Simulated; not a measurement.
# WSi2N4/WSi2N4 (MoSi2N4 type bilayer): the gap up the ladder of methods

Aim: the gap of WSi2N4/WSi2N4 (MoSi2N4 type bilayer) at several levels of theory on one structure, with the time that each takes.

Main program and level: unnamed code; density functionals, hybrids and G0W0, plane waves, PAW.

## Step 1: Set-up

The cell holds 14 atoms: 2 W, 8 N and 4 Si. Cell: a = 2.882 Å, b = 2.882 Å, c = 57.600 Å, α = 90.0°, β = 90.0°, γ = 120.0°. It derives from N4Si2W1. Regions: layer 1 (WSi2N4), 7 atoms (1 W, 4 N and 2 Si); layer 2 (WSi2N4), 7 atoms (1 W, 4 N and 2 Si). Vacuum lies along c.

As a file:

```cif
data_structure
_symmetry_space_group_name_H-M 'P 1'
_symmetry_Int_Tables_number 1
_cell_length_a 2.8823
_cell_length_b 2.8823
_cell_length_c 57.6000
_cell_angle_alpha 90.000
_cell_angle_beta 90.000
_cell_angle_gamma 120.000
_cell_volume 414.41
loop_
_atom_site_label
_atom_site_type_symbol
_atom_site_fract_x
_atom_site_fract_y
_atom_site_fract_z
_atom_site_occupancy
W1 W 0.00000 0.00000 0.41134 1
N2 N 0.33333 0.66667 0.43290 1
N3 N 0.33333 0.66667 0.38976 1
Si4 Si 0.33333 0.66667 0.46300 1
Si5 Si 0.33333 0.66667 0.35964 1
N6 N 0.66667 0.33333 0.47176 1
N7 N 0.66667 0.33333 0.35082 1
W8 W 0.33333 0.66667 0.58866 1
N9 N 0.00000 0.00000 0.61024 1
N10 N 0.00000 0.00000 0.56710 1
Si11 Si 0.00000 0.00000 0.64036 1
Si12 Si 0.00000 0.00000 0.53700 1
N13 N 0.66667 0.33333 0.64918 1
N14 N 0.66667 0.33333 0.52824 1
```

The structure was relaxed with PBEsol-D3(BJ). At the settings of the band run the largest force is still 0.09 eV/Å. The runs that relaxed it are not among those shown. Spin-orbit coupling is left out unless a step names it. The Coulomb interaction is cut off across the vacuum.

The logs state that the PAW files were generated under PBE.

## Step 2: PBEsol on the 9×9×1 mesh

Levels along a band path and on the mesh show where this functional puts the band edges.

This step: DFT, PBEsol, plane waves, PAW; PAW set soft_1.

File input.yaml:

```yaml
crystal:
  lattice:
    - [2.8823017228, 0.0, 0.0]
    - [-1.4411508614, 2.4961465133, 0.0]
    - [0.0, 0.0, 57.6]
  atoms:
    - { symbol: W, position: [0.0, 0.0, 0.4113375034] }
    - { symbol: "N", position: [0.3333333333, 0.6666666667, 0.4328991526] }
    - { symbol: "N", position: [0.3333333333, 0.6666666667, 0.3897601813] }
    - { symbol: Si, position: [0.3333333333, 0.6666666667, 0.4630005138] }
    - { symbol: Si, position: [0.3333333333, 0.6666666667, 0.3596381681] }
    - { symbol: "N", position: [0.6666666667, 0.3333333333, 0.4717574588] }
    - { symbol: "N", position: [0.6666666667, 0.3333333333, 0.3508165489] }
    - { symbol: W, position: [0.3333333333, 0.6666666667, 0.5886624966] }
    - { symbol: "N", position: [0.0, 0.0, 0.6102398187] }
    - { symbol: "N", position: [0.0, 0.0, 0.5671008474] }
    - { symbol: Si, position: [0.0, 0.0, 0.6403618319] }
    - { symbol: Si, position: [0.0, 0.0, 0.5369994862] }
    - { symbol: "N", position: [0.6666666667, 0.3333333333, 0.6491834511] }
    - { symbol: "N", position: [0.6666666667, 0.3333333333, 0.5282425412] }
  periodic: [true, true, false]
kpoints:
  mp_grid: { grid: [9, 9, 1] }
  band_path:
    path:
      - [0, 0, 0]
      - [0.5, 0, 0]
      - [0.3333333333333, 0.3333333333333, 0]
      - [0, 0, 0]
    npoints: 10
hamiltonian:
  xc: pbesol
  pseudopotentials: { kind: paw, paw: { folder: soft_1 }, xc_functional: pbe }
scf:
  occupations: { method: fermi_dirac, width: 0.02 }
  n_extra_bands: 8
output:
  eigenvalues: true
  forces: true
  stress: true
  write_density: true
  write_potential: true
  elf: true
  volumetric_format: npy
```

On the command line:

```bash
> dft run input.yaml --threads 3 --pin off --max-ram 92160MiB --backend cuda --events-out ev --progress --plain --runs-dir out --devices 1 --max-vram 13GiB
```

Numbers of over 12 decimals in the logs are rounded to 6 here.

What it wrote:

```text
scf.n_extra_bands = 8 over 42 filled bands (N_el = 84.0): the run solves 50 bands
GPUs: using 1 of 1 available (devices: 1).
Engine: dft, x86_64-unknown-linux-gnu
Pseudopotentials: kind: paw
Pseudopotential: W, paw, valence charge 14, recommended cutoff 420 eV (normal), soft_1/W.paw
Pseudopotential: N, paw, valence charge 5, recommended cutoff 420 eV (normal), soft_1/N.paw
Pseudopotential: Si, paw, valence charge 4, recommended cutoff 420 eV (normal), soft_1/Si.paw
Functional definition: PBEsol
  exchange = pbesol_x
  correlation = pbesol_c
device memory: the entry about to start is reckoned to put 5.8 GiB on a device that reports 38.9 GiB free (of which the cap on the GPU budget leaves the run 13.0 GiB)
GPU FFT provider: cuFFT
GPU libraries: cuBLAS 13.8.2, cuFFT 12.4.0, cuSOLVER 12.3.4
Crystal: 14 atoms, lattice volume = 414.412 Å³
Basis set: ecut = 420 eV, 8101 PW (Γ), exchange–correlation on 40×40×800 points (8 copies of the dense FFT grid, shifted against one another)
Bands: 50, of which v1, the nominal top of the filled ones, is band 42 counted from 1 (41 counted from 0)
Symmetry: 12 space group operations
Space group: P-3m1 (ITA 164), of the structure as read, at distance tolerance 7.5e-5 Å
k-points: 12 of 81
Non-local potential: W, projectors of the file, l = 0: 3, l = 1: 2, l = 2: 2, l = 3: 1
Non-local potential: N, projectors of the file, l = 0: 2, l = 1: 2, l = 2: 1
Non-local potential: Si, projectors of the file, l = 0: 2, l = 1: 2, l = 2: 1
PAW form: soft (Blöchl's): semilocal exchange-correlation on the pseudo side does not see the compensation charge
PAW frozen core: W, regenerated for the run's functional, and the local potential with it (the file was generated under x = pbe(κ = 0.804, μ = 0.219515), c = pbe(β = 0.066725))
PAW frozen core: N, regenerated for the run's functional, and the local potential with it (the file was generated under x = pbe(κ = 0.804, μ = 0.219515), c = pbe(β = 0.066725))
PAW frozen core: Si, regenerated for the run's functional, and the local potential with it (the file was generated under x = pbe(κ = 0.804, μ = 0.219515), c = pbe(β = 0.066725))
PAW one-centre angular grid: W, 590 points (default); XC on 64 Gauss nodes
PAW one-centre angular grid: N, 110 points (default); XC on 64 Gauss nodes
PAW one-centre angular grid: Si, 110 points (default); XC on 64 Gauss nodes
Initial density: superposition of atomic densities (neutral atoms: chi_scale 0, normalization atom)
Initial wavefunctions: pseudopotential atomic-orbital guess
GPU buffer pool allocated for 160000 grid points (all kernels)
GPU transforms: local potential and band sums: pruned to the plane-wave sphere, on 20×20×400
Functional: x = pbesol(κ = 0.804, μ = 0.123457), c = pbesol(β = 0.046)
SCF iter   1: F=—  HF=-26058.092773 eV  |F-HF|=—  |Δ(HF+E_count)|=         —  Δρ=1.03e-1  dr2=4.74e1  ethr=3.10e-3  ⟨swp⟩=14.6  Hψ=4865  notcnv=0
preconditioner: auto → Resta (q_TF=auto, 2.091 Å⁻¹)  ε∞=2.3  [insulator: Δε(μ)=2.394 eV  Ē_g=12.983 eV  σ=0.020 eV  W_gap=1.00  n_scr=38 (ndim 8)  ℏωp=15.0 eV  f_vac=0.639  D(μ)=0.00/eV (n_scr^D=0)  ε∞_Penn≈2.3  vacuum switching on, ρ_ref=1.2e-2 e/Å³]
SCF iter   2: F=—  HF=-26045.522434 eV  |F-HF|=—  |Δ(HF+E_count)|=    1.26e1  Δρ=4.14e-2  dr2=7.40e0  ethr=3.10e-3  ⟨swp⟩=6.2  Hψ=2351  notcnv=0  defer=30
SCF iter   3: F=—  HF=-26044.287452 eV  |F-HF|=—  |Δ(HF+E_count)|=    1.23e0  Δρ=1.80e-2  dr2=9.35e-1  ethr=3.10e-3  ⟨swp⟩=5.2  Hψ=1572  notcnv=0  defer=30
SCF iter   4: F=—  HF=-26044.121555 eV  |F-HF|=—  |Δ(HF+E_count)|=   1.66e-1  Δρ=7.46e-3  dr2=1.56e-1  ethr=1.11e-3  ⟨swp⟩=3.8  Hψ=1145  notcnv=0  defer=30
SCF iter   5: F=—  HF=-26044.106412 eV  |F-HF|=—  |Δ(HF+E_count)|=   1.51e-2  Δρ=1.07e-3  dr2=9.13e-3  ethr=1.86e-4  ⟨swp⟩=3.8  Hψ=1353  notcnv=0  defer=30
SCF iter   6: F=—  HF=-26044.106501 eV  |F-HF|=—  |Δ(HF+E_count)|=   8.88e-5  Δρ=5.32e-4  dr2=1.54e-3  ethr=1.09e-5  ⟨swp⟩=5.1  Hψ=1535  notcnv=0  defer=30
SCF iter   7: F=—  HF=-26044.106957 eV  |F-HF|=—  |Δ(HF+E_count)|=   4.56e-4  Δρ=3.38e-4  dr2=1.94e-3  ethr=1.84e-6  ⟨swp⟩=4.2  Hψ=1501  notcnv=0  defer=30
SCF iter   8: F=—  HF=-26044.106835 eV  |F-HF|=—  |Δ(HF+E_count)|=   1.22e-4  Δρ=1.14e-4  dr2=1.08e-4  ethr=1.84e-6  ⟨swp⟩=3.1  Hψ=918  notcnv=0  defer=30
SCF iter   9: F=—  HF=-26044.106758 eV  |F-HF|=—  |Δ(HF+E_count)|=   7.76e-5  Δρ=4.50e-5  dr2=1.10e-5  ethr=1.28e-7  ⟨swp⟩=3.2  Hψ=1408  notcnv=0  defer=30
SCF iter  10: F=—  HF=-26044.106925 eV  |F-HF|=—  |Δ(HF+E_count)|=   1.68e-4  Δρ=1.19e-5  dr2=9.18e-7  ethr=1.31e-8  ⟨swp⟩=3.3  Hψ=1404  notcnv=0  defer=30
SCF iter  11: F=—  HF=-26044.106925 eV  |F-HF|=—  |Δ(HF+E_count)|=   3.27e-7  Δρ=5.02e-6  dr2=1.03e-7  ethr=1.19e-10  ⟨swp⟩=34.1  Hψ=9816  notcnv=0
SCF iter  12: F=-26044.106925 eV  HF=-26044.106925 eV  |F-HF|=4.10e-9  |Δ(HF+E_count)|=   5.00e-8  Δρ=1.66e-6  dr2=1.39e-8  ethr=1.19e-10  ⟨swp⟩=16.3  Hψ=7530  notcnv=0
SCF 1 converged in 12 iterations: F = -26044.106925 eV  dr2 = 1.39e-8
  Residual-converged pass: ⟨swp⟩=1.1  Hψ=659  notcnv=0  max |occ|·‖R‖ = 7.0e-9 eV (tolerance 1.0e-8 eV)  dr2=1.39e-8  dr2_onsite=4.88e-10  max |Δocc| = 0.0e0
[...]
device memory: the entry about to start is reckoned to put 4.1 GiB on a device that reports 42.4 GiB free (of which the cap on the GPU budget leaves the run 13.0 GiB)
NSCF: frozen V_eff on 31 k-points
WARN: The output density's exchange-correlation potential varies sharply where the density is thin. Do not read a vacuum level from v_tot or v_xc, or from such a field of the output density. On a cell that repeats whose density bears no net charge and no dipole along the vacuum's axis use v_es (v_loc + v_h of the components); under efield.dipole_correction with no amplitude use v_es + v_field, which holds any externa [...]
SCF converged after 12 iterations
Free energy (F): -26044.106925 eV
Harris-Foulkes:  -26044.106925 eV  (|F-HF|=4.10e-9)
Internal energy: -26044.106925 eV  (E = F + TS)
E sigma→0 (E₀):  -26044.106925 eV
Fermi energy:    -4.127058 eV
--- Per-component energies (eV) ---
  E_band       = -1730.950551
  E_kinetic    = 2076.781955
  E_local      = -711969.683150  (includes V_loc(G=0)·N_el)
  E_nonlocal   = 320.516805
  E_hartree    = 354804.771222
  E_xc         = -1237.734363
  E_vxc        = -1267.845033  (∫ρ·V_xc dr)
  E_paw        = -19881.959417  (= ΣΔE_a)
  E_vpaw       = -500.256018  (= ΣTr[D̂ρ^β])
  E_aug_tail   = 0.007234  (compensation charges beyond the density's cutoff)
  E_ewald      = 349842.398041
  E_core_change = 0.794749  (= ΣΔE_core)
  E_smearing   = -0.000000  (= −TS)
  E_closure    = -0.000000  (closes the sum)
  Σ components = -26044.106925   (vs F -26044.106925, Δ=0.00e0)
--- Forces (eV/Å), atoms counted from 1 ---
  atom   1  W      0.00000000     0.00000000    -0.02594879
  atom   2  N      0.00000000    -0.00000000     0.01173699
  atom   3  N      0.00000000    -0.00000000    -0.02200115
  atom   4  Si     0.00000000    -0.00000000     0.00625518
  atom   5  Si     0.00000000    -0.00000000    -0.08606519
  atom   6  N      0.00000000     0.00000000     0.00598651
  atom   7  N      0.00000000     0.00000000    -0.03766811
  atom   8  W     -0.00000000    -0.00000000     0.02594879
  atom   9  N     -0.00000000     0.00000000     0.02200115
  atom  10  N      0.00000000     0.00000000    -0.01173699
  atom  11  Si     0.00000000     0.00000000     0.08606519
  atom  12  Si    -0.00000000     0.00000000    -0.00625518
  atom  13  N      0.00000000    -0.00000000     0.03766811
  atom  14  N     -0.00000000    -0.00000000    -0.00598651
  max |Σ_I F_I| component: 4.63e-17 eV/Å
--- 2D stress c σ (N/m, compression-positive) ---
        7.231407      -0.000000       0.000000
       -0.000000       7.231407       0.000000
        0.000000       0.000000       0.000000
  P = ½ c Tr σ = 7.2314 N/m
--- Band table (eV; the first three rows and the last of 12) ---
  k-point 0: bands = [... 38 lower, -8.0370, -7.6761, -5.2124, -5.1405, -2.2194, -2.2194, -2.2193, -2.2193, ... 4 higher]
  k-point 1: bands = [... 38 lower, -7.7732, -7.5678, -5.4901, -5.4603, -2.4612, -2.3780, -2.2165, -2.2160, ... 4 higher]
  k-point 2: bands = [... 38 lower, -7.9016, -7.6517, -6.3021, -6.2921, -2.2887, -2.2094, -2.1174, -2.1166, ... 4 higher]
  k-point 11: bands = [... 38 lower, -7.8306, -7.6055, -5.5413, -5.5130, -3.0863, -3.0863, -0.4147, -0.4147, ... 4 higher]
```

Run time: 13 s. Hardware: 1 × NVIDIA H100 80GB HBM3 (shared by 6 runs) with 3 threads of AMD EPYC 7R13 (Zen 3), shared host; peak memory 1.1 GiB.

Reading the cycles: dr2 is the Hartree energy of the density residual (eV), the measure of convergence; HF is the Harris–Foulkes estimate of the energy, which meets the free energy F at convergence.

This step gave:

```
filled bands                    : 42
gap                             : 2.054 eV
valence top at                  : Γ
conduction bottom at            : K
least direct gap                : 2.427 eV
cell height                     : 57.60 Å
thickness between outer atoms   : 17.19 Å
ionisation potential (top face) : 5.140 eV
electron affinity (top face)    : 3.086 eV
```

Over mesh and path the gap is 2.054 eV, from k = Γ to k = (0.333, 0.333, 0.000). The least direct gap found is 2.427 eV, at k = (0.333, 0.333, 0.000). The program's warnings for this run: xc potential rough in thin density.

## Step 3: PBEsol+SOC on the 9×9×1 mesh

This run has two-component orbitals with spin-orbit coupling.

This step: DFT, PBEsol with spin-orbit coupling, plane waves, PAW; PAW set soft_1.

Edit input.yaml of step 2 so:

```diff
@@ -24,14 +24,13 @@
   band_path:
-    path:
-      - [0, 0, 0]
-      - [0.5, 0, 0]
-      - [0.3333333333333, 0.3333333333333, 0]
-      - [0, 0, 0]
-    npoints: 10
+    path: [[0.0, 0.0, 0.0], [0.5, 0.0, 0.0], [0.3333333333, 0.3333333333, 0.0]]
+    npoints: 1
 hamiltonian:
   xc: pbesol
-  pseudopotentials: { kind: paw, paw: { folder: soft_1 }, xc_functional: pbe }
+  pseudopotentials: { kind: paw_fr, paw: { folder: soft_1 }, xc_functional: pbe }
 scf:
-  occupations: { method: fermi_dirac, width: 0.02 }
-  n_extra_bands: 8
+  occupations: { method: fixed }
+  n_extra_bands: 16
+magnetization:
+  noncollinear: true
+  spin_orbit: true
 output:
```

What it wrote:

```text
[...]
GPUs: using 1 of 1 available (devices: 1).
[...]
non-collinear run that drives no moment, with spin-orbit: no starting moment large enough to seed its density (crystal.atoms[].spin), no starting occupations that ask for one, no magnetisation constraint and no magnetic field, so the semilocal B_xc is pinned to zero
[...]
GPU FFT provider: cuFFT
GPU libraries: cuBLAS 13.8.2, cuFFT 12.4.0, cuSOLVER 12.3.4
Crystal: 14 atoms, lattice volume = 414.412 Å³
Basis set: ecut = 420 eV, 8101 PW (Γ), exchange–correlation on 40×40×800 points (8 copies of the dense FFT grid, shifted against one another)
Bands: 100, of which v1, the nominal top of the filled ones, is band 84 counted from 1 (83 counted from 0)
Symmetry: 12 space group operations + 12 with time reversal
[...]
k-points: 12 of 81
[...]
atom  12  Si     0.00000000     0.00000000    -0.00327587
  atom  13  N     -0.00000000    -0.00000000     0.03825168
  atom  14  N      0.00000000    -0.00000000    -0.00649765
  max |Σ_I F_I| component: 1.85e-17 eV/Å
--- 2D stress c σ (N/m, compression-positive) ---
        7.030409       0.000000       0.000000
        0.000000       7.030409       0.000000
        0.000000       0.000000       0.000000
  P = ½ c Tr σ = 7.0304 N/m
--- Band table (eV; the first three rows and the last of 12) ---
  k-point 0: bands = [... 80 lower, -5.2117, -5.2117, -5.1405, -5.1405, -2.4026, -2.4026, -2.4025, -2.4025, ... 12 higher]
  k-point 1: bands = [... 80 lower, -5.4863, -5.4863, -5.4568, -5.4568, -2.5495, -2.5495, -2.4895, -2.4895, ... 12 higher]
  k-point 2: bands = [... 80 lower, -6.2907, -6.2907, -6.2810, -6.2810, -2.3936, -2.3936, -2.3417, -2.3417, ... 12 higher]
  k-point 11: bands = [... 80 lower, -5.7193, -5.7193, -5.3211, -5.3211, -3.1001, -3.1001, -3.0921, -3.0921, ... 12 higher]
  ° read free of the cell's end (the report's vacuum.weakly_bound_levels)
[key lines of the parts left out:]
SCF converged after 11 iterations
Magnetization: |M| = 0.0000 μB,  M = (+0.0000, +0.0000, +0.0000) μB
Free energy (F): -26092.369005 eV
Fermi energy:    -5.140496 eV
```

Elapsed: 13 s, on 1 × NVIDIA H100 80GB HBM3 (shared by 6 runs) with 3 threads; peak memory 1.4 GiB; 19 s of CPU time.

Numbers from this step:

```yaml
gap: 2.040 eV
valence_top_at: Γ
conduction_bottom_at: K
least_direct_gap: 2.221 eV
cell_height: 57.60 Å
thickness_between_outer_atoms: 17.19 Å
ionisation_potential_top_face: 5.140 eV
electron_affinity_top_face: 3.100 eV
```

Over mesh and listed points the gap is 2.040 eV, from k = Γ to k = (0.333, 0.333, 0.000). The least direct gap found is 2.221 eV, at k = (0.333, 0.333, 0.000). PBEsol+SOC against PBEsol: 2.040 − 2.054 = −0.014 eV, with the same mesh, set of files (read in its fully relativistic form for the spin-orbit run) and cutoff, and both edges at the same k points. The spin-orbit run sees mesh and listed points alone, so its gap is an upper bound: the coupling can move an edge off these points, and the change over the zone, its sign included where it is small, is not known. The program's warnings for this run: xc potential rough in thin density.

## Step 4: HSE06 on the 9×9×1 mesh

HSE06 mixes in a quarter of exact exchange at short range.

This step: DFT, HSE06, plane waves, PAW; PAW set soft_1.

Edit input.yaml of step 3 so:

```diff
@@ -27,17 +27,8 @@
 hamiltonian:
-  xc: pbesol
-  pseudopotentials: { kind: paw_fr, paw: { folder: soft_1 }, xc_functional: pbe }
+  xc: hse06
+  pseudopotentials: { kind: paw, paw: { folder: soft_1 } }
 scf:
   occupations: { method: fixed }
-  n_extra_bands: 16
-magnetization:
-  noncollinear: true
-  spin_orbit: true
+  n_extra_bands: 8
 output:
   eigenvalues: true
-  forces: true
-  stress: true
-  write_density: true
-  write_potential: true
-  elf: true
-  volumetric_format: npy
```

What it wrote:

```text
[...]
GPUs: using 1 of 1 available (devices: 1).
[...]
davidson cushion auto → on  (no smearing: the cushion is to keep the highest requested band from converging to the state above it; pin scf.eigensolver.cushion to override)
[...]
GPU FFT provider: cuFFT
GPU libraries: cuBLAS 13.8.2, cuFFT 12.4.0, cuSOLVER 12.3.4
Crystal: 14 atoms, lattice volume = 414.412 Å³
Basis set: ecut = 420 eV, 8101 PW (Γ)
[...]
k-point 0: bands = [... 38 lower, -8.8517, -8.5693, -5.6259, -5.5614, -1.8017, -1.8017, -1.8017, -1.8017, ... 4 higher]
  k-point 1: bands = [... 38 lower, -8.6457, -8.4549, -5.9564, -5.9280, -2.0255, -1.9504, -1.8019, -1.8015, ... 4 higher]
  k-point 2: bands = [... 38 lower, -8.7998, -8.5507, -6.8377, -6.8293, -1.8594, -1.7850, -1.6958, -1.6950, ... 4 higher]
  k-point 11: bands = [... 38 lower, -8.7692, -8.5297, -5.9542, -5.9309, -2.9104, -2.9104, 0.2233, 0.2233, ... 4 higher]
  the weakly bound empty levels are not read free of the cell's end (exact_exchange)
[key lines of the parts left out:]
Free energy (F): -26403.596883 eV
Fermi energy:    -5.561365 eV
```

Wall time 66 s (1 × NVIDIA H100 80GB HBM3 (shared by 6 runs) with 3 threads); peak memory 2.6 GiB; 2.1 min of CPU time.

Numbers from this step:

```yaml
gap: 2.651 eV
valence_top_at: Γ
conduction_bottom_at: K
least_direct_gap: 3.021 eV
ionisation_potential_top_face: 5.561 eV
electron_affinity_top_face: 2.910 eV
exact_exchange_fraction: 0.25
```

Over mesh and listed points the gap is 2.651 eV, from k = Γ to k = (0.333, 0.333, 0.000). The least direct gap found is 3.021 eV, at k = (0.333, 0.333, 0.000). HSE06 against PBEsol: 2.651 − 2.054 = +0.597 eV, with the same mesh, files and cutoff, and both edges at the same k points.

(Part 1 of 2 ends here.)

[Paths, hosts, dates, memory and timing lines, banners, echoed tables and standing remarks are left out of the program output.]

[Logs are printed without paths, hosts, clocks, repeated set-up lines and the standing remarks that a program may print on its own settings, such as how far it seeks lower states.]

[Runs of the session that timed out or met a known fault of the program may be left out.]

[Cells called generated may have been cut or substituted from an entry of the Crystallography Open Database or the Materials Project.]

[Hosts, paths, dates, database ids (printed as entryN), source tags and the programs' standing remarks are cut or masked in the printed files.]
